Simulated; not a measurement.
# A bimetallic surface: Hf on Al(111), half in the top layer, both faces, part 4 of 6

Aim: core-level shifts, shell centres and work function of Hf on Al(111), half in the top layer, both faces. Spin–orbit coupling is left out of the bands throughout.

DFT, LDA, plane-wave PAW, default files, scalar-relativistic.

So far, work function, upper face (eV): step 2 (the clean face) 4.28; step 3 (relaxing the atoms) 4.41; step 4 (layer-resolved bands, DOS and potential) 4.41.

**5. Core holes**

XPS shifts tell sites apart. Each chosen atom gets a core hole in a self-consistent pass of its own.

Contents of input.yaml:

```yaml
crystal:
  lattice:
    - [5.713422792, 0.0, 0.0]
    - [2.856711396, 4.9479692804, 0.0]
    - [0.0, 0.0, 23.3299803501]
  atoms:
    - { symbol: Hf_h, position: [0.043625784, -0.0872515679, 0.6901775517] }
    - { symbol: Hf_h, position: [0.543625784, -0.0872515679, 0.6901775517] }
    - { symbol: Al_h, position: [0.0437659179, 0.4124681643, 0.7098562201] }
    - { symbol: Al_h, position: [0.5437659179, 0.4124681643, 0.7098562201] }
    - { symbol: Al_h, position: [0.8294283684, 0.3411432631, 0.6037441309] }
    - { symbol: Al, position: [0.3294283684, 0.3411432631, 0.6037441309] }
    - { symbol: Al, position: [0.8318096939, 0.8363806121, 0.5913108949] }
    - { symbol: Al, position: [0.3318096939, 0.8363806121, 0.5913108949] }
    - { symbol: Al_h, position: [0.1666666667, 0.1666666667, 0.5] }
    - { symbol: Al, position: [0.6666666667, 0.1666666667, 0.5] }
    - { symbol: Al, position: [0.1666666667, 0.6666666667, 0.5] }
    - { symbol: Al, position: [0.6666666667, 0.6666666667, 0.5] }
    - { symbol: Al, position: [0.0039049649, -0.0078099298, 0.3962558691] }
    - { symbol: Al, position: [0.5039049649, -0.0078099298, 0.3962558691] }
    - { symbol: Al, position: [0.0015236394, 0.4969527212, 0.4086891051] }
    - { symbol: Al, position: [0.5015236394, 0.4969527212, 0.4086891051] }
    - { symbol: Hf, position: [0.7897075494, 0.4205849013, 0.3098224483] }
    - { symbol: Hf, position: [0.2897075494, 0.4205849013, 0.3098224483] }
    - { symbol: Al, position: [0.7895674155, 0.9208651691, 0.2901437799] }
    - { symbol: Al, position: [0.2895674155, 0.9208651691, 0.2901437799] }
kpoints:
  mp_grid: { grid: [12, 12, 1] }
scf:
  occupations: { method: fermi_dirac, width: 0.05 }
  n_extra_bands: 16
hamiltonian:
  xc: lda
  pseudopotentials: { kind: paw }
output:
  forces: true
  write_potential: true
  volumetric_format: []
  core_levels:
    shells: { Al_h: "2p", Hf_h: "4f" }
    counted_from: fermi_level
    add_spin: false
```

Run with:

```console
$ dft run input.yaml --threads 4 --pin off --max-ram 14336MiB --backend cpu --events-out ev --progress --plain --runs-dir out
```

Numbers of over 12 decimals in the logs are rounded to 6 here.

The program printed:

```text
[...]
Crystal: 20 atoms, lattice volume = 659.535 Å³
Basis set: ecut = 420 eV, 12941 PW (Γ)
Bands: 92, of which v1, the nominal top of the filled ones, is band 76 counted from 1 (75 counted from 0)
Symmetry: 1 space group operations
[...]
k-points: 74 of 144 (time reversal used)
[...]
SCF iter   1: F=—  HF=-70110.629865 eV  |F-HF|=—  |Δ(HF+E_count)|=         —  Δρ=6.27e-3  dr2=4.37e0  ethr=1.77e-3  ⟨swp⟩=8.2  Hψ=28742  notcnv=0  defer=40
[...]
SCF iter   9: F=-70110.407846 eV  HF=-70110.407846 eV  |F-HF|=3.01e-9  |Δ(HF+E_count)|=   8.25e-8  Δρ=7.85e-7  dr2=3.56e-9  ethr=6.58e-11  ⟨swp⟩=10.2  Hψ=47200  notcnv=0
SCF 1 converged in 9 iterations: F = -70110.407846 eV  dr2 = 3.56e-9
[...]
── core hole 1/6: 4f of Hf_h 0 ──
── 4f of Hf_h 0: 15.028 eV over the cell without the hole, in 10 iterations ──
── core hole 2/6: 4f of Hf_h 1 ──
── 4f of Hf_h 1: 15.028 eV over the cell without the hole, in 10 iterations ──
── core hole 3/6: 2p of Al_h 2 ──
── 2p of Al_h 2: 72.112 eV over the cell without the hole, in 10 iterations ──
── core hole 4/6: 2p of Al_h 3 ──
── 2p of Al_h 3: 72.112 eV over the cell without the hole, in 10 iterations ──
── core hole 5/6: 2p of Al_h 4 ──
── 2p of Al_h 4: 72.734 eV over the cell without the hole, in 10 iterations ──
── core hole 6/6: 2p of Al_h 8 ──
── 2p of Al_h 8: 72.785 eV over the cell without the hole, in 10 iterations ──
SCF converged after 9 iterations
Free energy (F): -70110.407846 eV
[...]
Internal energy: -70110.306203 eV  (E = F + TS)
E sigma→0 (E₀):  -70110.357025 eV
Entropy (-TS):   -0.101643 eV (-5.082 meV/atom)
Fermi energy:    3.609581 eV
[...]
--- Forces (eV/Å), atoms counted from 1 ---
  atom   1  Hf_h    -0.00000044     0.00592583    -0.01312767
  atom   2  Hf_h    -0.00000007     0.00592588    -0.01312726
  atom   3  Al_h     0.00000059    -0.00908756    -0.01303291
  atom   4  Al_h     0.00000048    -0.00908778    -0.01303288
  atom   5  Al_h     0.00000040     0.00970367     0.03613681
  atom   6  Al       0.00000028     0.00970388     0.03613667
  atom   7  Al       0.00000003    -0.00131427     0.05989668
  atom   8  Al      -0.00000032    -0.00131423     0.05989641
  atom   9  Al_h    -0.00000009    -0.00000006     0.00000276
  atom  10  Al      -0.00000027    -0.00000001     0.00000275
  atom  11  Al      -0.00000012    -0.00000003     0.00000616
  atom  12  Al      -0.00000023     0.00000008     0.00000612
  atom  13  Al       0.00000028    -0.00970452    -0.03613813
  atom  14  Al       0.00000007    -0.00970463    -0.03613806
  atom  15  Al      -0.00000008     0.00131003    -0.05989901
  atom  16  Al       0.00000010     0.00131018    -0.05989890
  atom  17  Hf      -0.00000377    -0.00592007     0.01312517
  atom  18  Hf      -0.00000392    -0.00592013     0.01312490
  atom  19  Al      -0.00000113     0.00908257     0.01303198
  atom  20  Al      -0.00000107     0.00908265     0.01303204
  max |Σ_I F_I| component: 9.29e-6 eV/Å
--- Band table (eV; the first three rows and the last of 74) ---
  k-point 0: bands = [... 72 lower, 2.7993, 2.8072, 2.9499, 3.3118, 3.3306, 3.8818, 3.9109, 3.9197, ... 12 higher]
  k-point 1: bands = [... 72 lower, 2.7968, 2.7985, 2.9628, 3.3146, 3.3541, 3.7713, 3.8666, 3.9704, ... 12 higher]
  k-point 2: bands = [... 72 lower, 2.8094, 2.9878, 3.1345, 3.3428, 3.4401, 3.4546, 3.5873, 4.1894, ... 12 higher]
  k-point 73: bands = [... 72 lower, 3.4126, 3.4126, 3.5285, 3.5285, 3.7550, 3.7550, 4.0141, 4.0141, ... 12 higher]
--- Core levels from the Fermi level (as output.core_levels.counted_from types it; a hole's nearest image at 5.7 Å) ---
  the holes have no spin, as output.core_levels.add_spin types it
  atom         alike  shell      binding/eV   shift/eV difference/eV images/eV   SCF
  Hf_h 0           1     4f          15.028     +0.000        15.028         –    10
  Hf_h 1           1     4f          15.028     +0.000        15.028         –    10
  Al_h 2           1     2p          72.112     +0.000        72.112         –    10
  Al_h 3           1     2p          72.112     -0.000        72.112         –    10
  Al_h 4           1     2p          72.734     +0.622        72.734         –    10
  Al_h 8           1     2p          72.785     +0.673        72.785         –    10
  the dataset of Hf_h with a 4f hole: scattering error 0.038 eV; free atom: scalar-relativistic, large and small components
  the two lines of Hf_h's 4f: 4f5/2 +0.952 eV and 4f7/2 -0.714 eV off its levels, 3 : 4 in strength
  the dataset of Al_h with a 2p hole: scattering error 0.001 eV (0.004 eV in the local channel); free atom: scalar-relativistic, large and small components
  the two lines of Al_h's 2p: 2p1/2 +0.276 eV and 2p3/2 -0.138 eV off its levels, 1 : 2 in strength
```

The job ended after 21 min (4 threads of Arm Neoverse V2, shared host; peak memory 3.7 GiB; 82 min of CPU time).

This step gave:

```yaml
symmetry_operations: 1
```

Each level is the free energy with the hole less that without it. The electron goes to the Fermi level, so the difference is a binding energy from E_F. The hole's nearest image is 5.7 Å away, and the holes carry no spin, so absolute levels are rough.

```
atom   region  shell  level (eV)  shift (eV)   j lines (eV)                 doubts
 Hf1  layer 1     4f       15.03       -0.00  15.98 / 14.31  dataset error 0.04 eV
 Hf2  layer 1     4f       15.03       +0.00  15.98 / 14.31  dataset error 0.04 eV
 Al3  layer 1     2p       72.11       -0.67  72.39 / 71.97                      -
 Al4  layer 1     2p       72.11       -0.67  72.39 / 71.97                      -
 Al5  layer 2     2p       72.73       -0.05  73.01 / 72.60                      -
 Al9  layer 3     2p       72.79       +0.00  73.06 / 72.65                      -
```

Levels of p, d and f shells are means over their two j lines, weighted by degeneracy; the splitting comes from the atom's own solve. Shifts count from the last listed atom of each element.

The Hf 4f lines of the listed atoms alone (other atoms of the cell aren't counted), as Gaussians 0.8 eV wide, no depth weighting. Table of intensity by Hf 4f level; read off at these points:

Hf 4f level (eV), intensity (%) and a bar:
```
    13.00          0 
    13.20          0 
    13.40          3 #
    13.60         11 ###
    13.80         32 ##########
    14.00         65 ####################
    14.20         94 ############################
    14.32        100 ##############################
    14.40         97 #############################
    14.60         70 #####################
    14.80         36 ###########
    15.00         14 ####
    15.20          9 ###
    15.40         18 #####
    15.60         40 ############
    15.80         65 ####################
    16.00         75 ######################
    16.20         61 ##################
    16.40         35 ##########
    16.60         14 ####
    16.80          4 #
    17.00          1 
    17.20          0 
    17.40          0
```

The Al 2p lines of the listed atoms alone (other atoms of the cell aren't counted), as Gaussians 0.5 eV wide, no depth weighting. Table of intensity by Al 2p level; read off at these points:

```
Al 2p level (eV)  intensity (%)
           71.00        0.00197
           71.10         0.0153
           71.20         0.0952
           71.30          0.473
           71.40           1.88
           71.50           6.00
           71.60           15.4
           71.70           31.7
           71.80           52.7
           71.90           71.1
           72.00           79.9
           72.10           79.0
           72.20           76.0
           72.30           79.0
           72.40           88.5
           72.50           97.9
           72.56          100.0
           72.60           99.2
           72.70           90.4
           72.80           76.1
           72.90           62.3
           73.00           51.1
           73.10           40.5
           73.20           28.7
           73.30           17.3
           73.40           8.57
           73.50           3.44
           73.60           1.12
           73.70          0.293
           73.80         0.0615
           73.90         0.0104
           74.00        0.00140
```

(Part 4 of 6 ends here.)

[Logs are printed without paths, hosts, clocks, repeated set-up lines and the standing remarks that a program may print on its own settings, such as how far it seeks lower states.]

[Hosts, paths, dates, database ids (printed as entryN), source tags and the programs' standing remarks are cut or masked in the printed files.]

[Maps of the electrostatic potential energy from the program leave out the sawtooth potential of an applied field or a dipole correction, so their vacuum need not be flat; work functions include it.]
